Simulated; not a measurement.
# Metal on semiconductor: SiC/NbC, part 2 of 5

Aim: where the metal's Fermi level sits in the semiconductor's gap in SiC/NbC, and what the stack passes. The semiconductor is SiC zinc blende(111), undoped, with its far face capped by hydrogen, and the metal is NbC rock salt(111), in direct contact. After relaxation the nearest pair at the metal is Nb–Si at 3.01 Å, at a slant. The common net has a side of 3.097 Å, which strains the semiconductor by +0.0 % and the metal by -2.7 %, against typed lattice constants near PBE's. The first steps treat the bulk crystals alone.

PBE DFT, plane waves, PAW files (the session's first sound run).

So far. Step 2 (Layer spacing of the electrode, electrode SiC zinc …): Little changed from the start: no atom moved by 0.005 Å and no cell edge by 0.1 %.

**4. Relaxing the interfaces**

System of this step: SiC/NbC. The cell holds 18 atoms: 8 C, 6 Si, 3 Nb and 1 H. Its edges and angles: a = 3.097 Å, b = 3.097 Å, c = 36.748 Å, α = 90.0°, β = 90.0°, γ = 120.0°. Vacuum lies along c.

The bonds at the contact set its dipole, and with it the barrier heights, so the interface is relaxed first in a short slab. The dipole correction removes the field between the unlike outer faces.

input.yaml reads:

```yaml
crystal:
  lattice:
    - [3.097, 0.0, 0.0]
    - [-1.5485, 2.6820806755, 0.0]
    - [0.0, 0.0, 36.7479260249]
  atoms:
    - { symbol: C, position: [0.0, 0.0, 0.2176993606] }
    - { symbol: Si, position: [0.33333333, 0.66666667, 0.2349035095] }
    - { symbol: C, position: [0.33333333, 0.66666667, 0.2865159563] }
    - { symbol: Si, position: [0.66666667, 0.33333333, 0.3037201052] }
    - { symbol: C, position: [0.66666667, 0.33333333, 0.3553325519] }
    - { symbol: Si, position: [0.0, 0.0, 0.3725367009] }
    - { symbol: C, position: [0.0, 0.0, 0.4247845474] }
    - { symbol: Si, position: [0.33333333, 0.66666667, 0.4419886963] }
    - { symbol: C, position: [0.33333333, 0.66666667, 0.4936011431] }
    - { symbol: Si, position: [0.66666667, 0.33333333, 0.510805292] }
    - { symbol: C, position: [0.66666667, 0.33333333, 0.5624177387] }
    - { symbol: Si, position: [0.0, 0.0, 0.5796218876] }
    - { symbol: Nb, position: [0.33333333, 0.66666667, 0.63825732] }
    - { symbol: C, position: [0.66666667, 0.33333333, 0.6742681499] }
    - { symbol: Nb, position: [0.0, 0.0, 0.7102789797] }
    - { symbol: C, position: [0.33333333, 0.66666667, 0.7462898095] }
    - { symbol: Nb, position: [0.66666667, 0.33333333, 0.7823006394] }
    - { symbol: H, position: [0.0, 0.0, 0.1877656985] }
kpoints:
  mp_grid: { grid: [8, 8, 1] }
scf:
  occupations: { method: fermi_dirac, width: 0.1 }
  max_iter: 150
hamiltonian:
  xc: pbe
efield:
  axis: 3
  dipole_correction: true
relax:
  f_tol: 0.04
  max_steps: 60
output:
  forces: true
```

On the command line:

```
$ dft run input.yaml --threads 4 --pin off --max-ram 10240MiB --backend cpu --events-out ev --progress --plain --runs-dir out
```

Numbers of over 12 decimals in the logs are rounded to 6 here.

What it wrote:

```text
[...]
Crystal: 18 atoms, lattice volume = 305.243 Å³
Basis set: ecut = 420 eV, 5919 PW (Γ), exchange–correlation on 48×48×500 points (8 copies of the dense FFT grid, shifted against one another)
Bands: 66, of which v1, the nominal top of the filled ones, is band 48 counted from 1 (47 counted from 0)
Symmetry: 6 space group operations
[...]
k-points: 10 of 64 (time reversal used)
[...]
SCF iter   1: F=—  HF=-19498.076437 eV  |F-HF|=—  |Δ(HF+E_count)|=         —  Δρ=9.07e-3  dr2=9.55e0  ethr=1.77e-3  p=-0.106 e·Å  D=-6.29e-2 V/Å  ΔV_dip=2.31 eV  dr2_dipole=2.04e0  V_vac-E_F(+/−)=4.73/2.41 eV  ⟨swp⟩=11.1  Hψ=3753  notcnv=0  defer=12
efield: sawtooth ramp at fractional position 0.9350 (placed from the atoms, in the widest stretch of the axis that holds none; the zero of the levels goes with the place), width 0.1000; the density the first Hamiltonian is built on has a dipole p = -0.106 e·Å; the dipole correction subtracts the counter field D = -6.29e-2 V/Å, which shifts the + side's vacuum level by +2.31 eV against the − side's; the planar-averaged density in the ramp window peaks in size at 9.9e-5 e/Å³
[...]
SCF iter   2: F=—  HF=-19498.884125 eV  |F-HF|=—  |Δ(HF+E_count)|=   8.08e-1  Δρ=2.49e-2  dr2=6.59e1  ethr=1.77e-3  p=0.079 e·Å  D=4.66e-2 V/Å  ΔV_dip=-1.71 eV  dr2_dipole=4.83e1  V_vac-E_F(+/−)=4.62/6.34 eV  ⟨swp⟩=4.8  Hψ=1148  notcnv=0  defer=41  recentre
[...]
SCF iter  12: F=-19497.917653 eV  HF=-19497.917671 eV  |F-HF|=1.72e-5  |Δ(HF+E_count)|=   1.07e-5  Δρ=4.58e-5  dr2=2.55e-5  ethr=4.17e-8  p=-0.077 e·Å  D=-4.54e-2 V/Å  ΔV_dip=1.67 eV  dr2_dipole=9.58e-7  V_vac-E_F(+/−)=4.68/3.01 eV  ⟨swp⟩=4.0  Hψ=2444  notcnv=0
WARN: efield: at this solve's end the planar-averaged density reaches 5.33e-5 e/Å³ inside the ramp window [0.9078, 0.0622] (bound 1e-5 e/Å³); the window's nearer edge stands 4.61 Å from this solve's nearest atom along the axis. Its work functions, free energy, forces, stress, dipole, levels and responses can be off, and this figure does not tell by how much. A short vacuum, a low `basis.ecutwfc` or `basis.ecutrho_ratio` and negative occupations (`scf.occupations.method`) can put density there. See the manual's quickstart, § The vacuum guard
SCF 1 converged in 12 iterations: F = -19497.917653 eV  dr2 = 2.55e-5
[...]
relax step   1: F+E_penalty+E_count = -19497.91765336 eV  Δ(F+E_penalty+E_count) = +0.000e0 eV  max|allowed force component| = 2.376e0 eV/Å  Δτ_max = 0.0000 Å  (12 SCF iters, dr2 threshold 4.00e-5 eV, accepted)
[...]
SCF iter   1: F=—  HF=-19498.388044 eV  |F-HF|=—  |Δ(HF+E_count)|=         —  Δρ=1.12e-2  dr2=1.15e0  ethr=1.22e-3  p=-0.077 e·Å  D=-4.54e-2 V/Å  ΔV_dip=1.67 eV  dr2_dipole=4.42e-3  V_vac-E_F(+/−)=4.70/3.03 eV  ⟨swp⟩=1.5  Hψ=2491  notcnv=0  defer=37
efield: sawtooth ramp at fractional position 0.9350 (handed on by an earlier solve), width 0.1000; the density the first Hamiltonian is built on has a dipole p = -0.077 e·Å; the dipole correction subtracts the counter field D = -4.54e-2 V/Å, which shifts the + side's vacuum level by +1.67 eV against the − side's; the planar-averaged density in the ramp window peaks in size at 3.5e-5 e/Å³
[...]
SCF iter   2: F=—  HF=-19498.309286 eV  |F-HF|=—  |Δ(HF+E_count)|=   7.88e-2  Δρ=5.76e-3  dr2=3.76e-1  ethr=1.20e-3  p=-0.115 e·Å  D=-6.79e-2 V/Å  ΔV_dip=2.49 eV  dr2_dipole=7.87e-2  V_vac-E_F(+/−)=4.66/2.16 eV  ⟨swp⟩=4.5  Hψ=1570  notcnv=0  defer=39
[...]
SCF iter   9: F=-19498.253197 eV  HF=-19498.253220 eV  |F-HF|=2.26e-5  |Δ(HF+E_count)|=   3.18e-7  Δρ=3.50e-5  dr2=2.11e-5  ethr=1.04e-7  p=-0.071 e·Å  D=-4.22e-2 V/Å  ΔV_dip=1.55 eV  dr2_dipole=4.58e-6  V_vac-E_F(+/−)=4.65/3.10 eV  ⟨swp⟩=3.6  Hψ=2296  notcnv=0
[...]
SCF 2 converged in 9 iterations: F = -19498.253197 eV  dr2 = 2.11e-5
relax step   2: F+E_penalty+E_count = -19498.25319745 eV  Δ(F+E_penalty+E_count) = -3.355e-1 eV  max|allowed force component| = 7.087e-1 eV/Å  Δτ_max = 0.1947 Å  (9 SCF iters, dr2 threshold 1.00e-4 eV, accepted)
SCF iter   1: F=—  HF=-19498.455133 eV  |F-HF|=—  |Δ(HF+E_count)|=         —  Δρ=1.20e-2  dr2=3.61e0  ethr=3.10e-3  p=-0.071 e·Å  D=-4.22e-2 V/Å  ΔV_dip=1.55 eV  dr2_dipole=5.10e-1  V_vac-E_F(+/−)=4.66/3.11 eV  ⟨swp⟩=4.3  Hψ=1706  notcnv=0  defer=25
[...]
SCF iter   8: F=-19498.305245 eV  HF=-19498.305266 eV  |F-HF|=2.09e-5  |Δ(HF+E_count)|=   7.19e-6  Δρ=6.38e-5  dr2=3.09e-5  ethr=3.27e-8  p=-0.069 e·Å  D=-4.07e-2 V/Å  ΔV_dip=1.50 eV  dr2_dipole=3.57e-6  V_vac-E_F(+/−)=4.66/3.16 eV  ⟨swp⟩=4.0  Hψ=2590  notcnv=0
[...]
SCF 3 converged in 8 iterations: F = -19498.305245 eV  dr2 = 3.09e-5
relax step   3: F+E_penalty+E_count = -19498.30524474 eV  Δ(F+E_penalty+E_count) = -5.205e-2 eV  max|allowed force component| = 2.495e-1 eV/Å  Δτ_max = 0.1504 Å  (8 SCF iters, dr2 threshold 3.14e-5 eV, accepted)
[...]
relax step   4: F+E_penalty+E_count = -19498.30908647 eV  Δ(F+E_penalty+E_count) = -3.842e-3 eV  max|allowed force component| = 1.213e-1 eV/Å  Δτ_max = 0.0273 Å  (7 SCF iters, dr2 threshold 5.53e-6 eV, accepted)
[...]
relax step   5: F+E_penalty+E_count = -19498.30989400 eV  Δ(F+E_penalty+E_count) = -8.075e-4 eV  max|allowed force component| = 7.932e-3 eV/Å  Δτ_max = 0.0092 Å  (6 SCF iters, dr2 threshold 1.82e-6 eV, accepted)
[...]
SCF iter   4: F=-19498.309894 eV  HF=-19498.309894 eV  |F-HF|=3.16e-8  |Δ(HF+E_count)|=  1.13e-10  Δρ=1.99e-6  dr2=4.13e-8  ethr=1.04e-10  p=-0.064 e·Å  D=-3.82e-2 V/Å  ΔV_dip=1.40 eV  dr2_dipole=1.12e-9  V_vac-E_F(+/−)=4.65/3.24 eV  ⟨swp⟩=5.1  Hψ=2264  notcnv=0
[...]
SCF 6 converged in 4 iterations: F = -19498.309894 eV  dr2 = 4.13e-8
relax step   6: F+E_penalty+E_count = -19498.30989435 eV  Δ(F+E_penalty+E_count) = -3.432e-7 eV  max|allowed force component| = 8.016e-3 eV/Å  Δτ_max = 0.0000 Å  (4 SCF iters, accepted)
SCF converged after 4 iterations
Free energy (F): -19498.309894 eV
[...]
Internal energy: -19498.166321 eV  (E = F + TS)
E sigma→0 (E₀):  -19498.238108 eV
Entropy (-TS):   -0.143573 eV (-7.976 meV/atom)
Fermi energy:    6.566031 eV
Dipole field:    D = -0.038262 V/Å  (p = -0.064543 e·Å, saw-weighted, corrected)
Work function:   Φ+ = 4.6478 eV   Φ− = 3.2428 eV
Levels:          The Fermi level and band energies are counted from a zero that moves with the ramp; work functions are not
Vacuum region:   at the solve's end the planar-averaged density reaches 5.71e-5 e/Å³ inside the ramp window [0.9078, 0.0622] (bound 1e-5 e/Å³)
[...]
--- Forces (eV/Å), atoms counted from 1 ---
  atom   1  C     -0.00000000    -0.00000000    -0.00089551
  atom   2  Si     0.00000000     0.00000000     0.00035553
  atom   3  C     -0.00000000    -0.00000000    -0.00158084
  atom   4  Si     0.00000000     0.00000000     0.00037413
  atom   5  C     -0.00000000    -0.00000000    -0.00103571
  atom   6  Si     0.00000000     0.00000000     0.00045351
  atom   7  C     -0.00000000    -0.00000000     0.00099523
  atom   8  Si     0.00000000     0.00000000    -0.00007866
  atom   9  C     -0.00000000    -0.00000000     0.00502071
  atom  10  Si     0.00000000     0.00000000    -0.00585423
  atom  11  C     -0.00000000    -0.00000000    -0.00801253
  atom  12  Si     0.00000000     0.00000000     0.00343587
  atom  13  Nb    -0.00000000    -0.00000000     0.00594436
  atom  14  C      0.00000000     0.00000000    -0.00116869
  atom  15  Nb     0.00000000    -0.00000000    -0.00183707
  atom  16  C     -0.00000000    -0.00000000     0.00271875
  atom  17  Nb     0.00000000     0.00000000    -0.00149430
  atom  18  H      0.00000000     0.00000000     0.00272525
  max |Σ_I F_I| component: 6.58e-5 eV/Å
--- Relaxed structure (6 steps of the walk, 6 accepted, 0 SCFs on fresh bases) ---
  F+E_penalty+E_count = -19498.30989435 eV   max|allowed force component| = 8.016e-3 eV/Å
  atoms:
    - { symbol: C, position: [0, 0, 0.217140] }
    - { symbol: Si, position: [0.333333, 0.666667, 0.233366] }
    - { symbol: C, position: [0.333333, 0.666667, 0.284948] }
    - { symbol: Si, position: [0.666667, 0.333333, 0.302184] }
    - { symbol: C, position: [0.666667, 0.333333, 0.353785] }
    - { symbol: Si, position: [0, 0, 0.370987] }
    - { symbol: C, position: [0, 0, 0.422596] }
    - { symbol: Si, position: [0.333333, 0.666667, 0.439800] }
    - { symbol: C, position: [0.333333, 0.666667, 0.491433] }
    - { symbol: Si, position: [0.666667, 0.333333, 0.508607] }
    - { symbol: C, position: [0.666667, 0.333333, 0.560300] }
    - { symbol: Si, position: [0, 0, 0.579220] }
    - { symbol: Nb, position: [0.333333, 0.666667, 0.644984] }
    - { symbol: C, position: [0.666667, 0.333333, 0.677963] }
    - { symbol: Nb, position: [0, 0, 0.714432] }
    - { symbol: C, position: [0.333333, 0.666667, 0.751296] }
    - { symbol: Nb, position: [0.666667, 0.333333, 0.783007] }
    - { symbol: H, position: [0, 0, 0.187041] }
```

Wall time 31 s (4 threads of Arm Neoverse V1, shared host); peak memory 0.79 GiB; 2 min of CPU time.

The steps of the relaxation:

| step | energy less that of the first step (eV) | largest force component (eV/Å) |
| --- | --- | --- |
| 1 | 0.0000 | 2.3764 |
| 2 | -0.3355 | 0.7087 |
| 3 | -0.3876 | 0.2495 |
| 4 | -0.3914 | 0.1213 |
| 5 | -0.3922 | 0.0079 |
| 6 | -0.3922 | 0.0080 |

Forces are held to the 6 operations that the run works with; a distortion that breaks them can't arise in this run.

The atoms that moved most (Å):

| atom | dx | dy | dz | length |
| --- | --- | --- | --- | --- |
| Nb13 | 0.000 | 0.000 | 0.247 | 0.247 |
| C16 | 0.000 | 0.000 | 0.184 | 0.184 |
| Nb15 | 0.000 | 0.000 | 0.153 | 0.153 |
| C14 | 0.000 | 0.000 | 0.136 | 0.136 |
| Si10 | 0.000 | 0.000 | -0.081 | 0.081 |
| Si8 | 0.000 | 0.000 | -0.080 | 0.080 |
| C7 | 0.000 | 0.000 | -0.080 | 0.080 |
| C9 | 0.000 | 0.000 | -0.080 | 0.080 |

Final coordinates:

```cif
data_structure
_symmetry_space_group_name_H-M 'P 1'
_symmetry_Int_Tables_number 1
_cell_length_a 3.0970
_cell_length_b 3.0970
_cell_length_c 36.7479
_cell_angle_alpha 90.000
_cell_angle_beta 90.000
_cell_angle_gamma 120.000
_cell_volume 305.24
loop_
_atom_site_label
_atom_site_type_symbol
_atom_site_fract_x
_atom_site_fract_y
_atom_site_fract_z
_atom_site_occupancy
C1 C 0.00000 0.00000 0.21714 1
Si2 Si 0.33333 0.66667 0.23337 1
C3 C 0.33333 0.66667 0.28495 1
Si4 Si 0.66667 0.33333 0.30218 1
C5 C 0.66667 0.33333 0.35378 1
Si6 Si 0.00000 0.00000 0.37099 1
C7 C 0.00000 0.00000 0.42260 1
Si8 Si 0.33333 0.66667 0.43980 1
C9 C 0.33333 0.66667 0.49143 1
Si10 Si 0.66667 0.33333 0.50861 1
C11 C 0.66667 0.33333 0.56030 1
Si12 Si 0.00000 0.00000 0.57922 1
Nb13 Nb 0.33333 0.66667 0.64498 1
C14 C 0.66667 0.33333 0.67796 1
Nb15 Nb 0.00000 0.00000 0.71443 1
C16 C 0.33333 0.66667 0.75130 1
Nb17 Nb 0.66667 0.33333 0.78301 1
H18 H 0.00000 0.00000 0.18704 1
```

This step gave:

* free energy: -19498.3099 eV
* Fermi energy: 6.566 eV

The largest force component on a free atom ends at 0.0080 eV/Å. At one or more of this run's solves the program warned of density in the dipole ramp over its bound, where dipole, forces and levels can be off.

[end of part 2 of 5]

[Logs are printed without paths, hosts, clocks, repeated set-up lines and the standing remarks that a program may print on its own settings, such as how far it seeks lower states.]

[Hosts, paths, dates, database ids (printed as entryN), source tags and the programs' standing remarks are cut or masked in the printed files.]
